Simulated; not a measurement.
Computed results, one entry a study.

## Work function of Mo(100): what the settings cost and change

The cell holds 7 atoms: 7 Mo. Cell: a = 3.150 Å, b = 3.150 Å, c = 27.450 Å, α = 90.0°, β = 90.0°, γ = 90.0°. Vacuum lies along c.

* method: plane-wave DFT, PBE, built-in PAW (and 8 further levels or steps)
* program: unnamed code
* settings of one run: metal Mo, face 100, setting PBE, built-in PAW (420 eV)
* cost: 11 runs, 46 min in all on 2 threads of Arm Neoverse N1, shared host (the runs of this entry)
* notes: The program’s warnings: xc potential rough in thin density. The ladder’s slabs use the tabulated experimental lattice constant (two decimals; a low-temperature value for the alkali metals).
* work function, PBE, built-in PAW (420 eV): 3.952 eV
* work function, LDA, built-in PAW (420 eV): 4.270 eV
* work function, RPBE, built-in PAW (420 eV): 3.776 eV
* work function, r2SCAN, built-in PAW (500 eV): 3.872 eV
* work function, LDA, norm-conserving (1088 eV): 4.271 eV
* work function, PBE, all layers relaxed: 3.903 eV
* work function, PBE with spin-orbit coupling (420 eV): 3.953 eV

PBE on the default files gives 3.95 eV, and the settings tried spread the value from 3.78 to 4.27 eV. At one geometry LDA lies 0.32 eV above PBE.

[Hosts, paths, dates, database ids (printed as entryN), source tags and the programs' standing remarks are cut or masked in the printed files.]

[Maps of the electrostatic potential energy from the program leave out the sawtooth potential of an applied field or a dipole correction, so their vacuum need not be flat; planar profiles and work functions include it.]
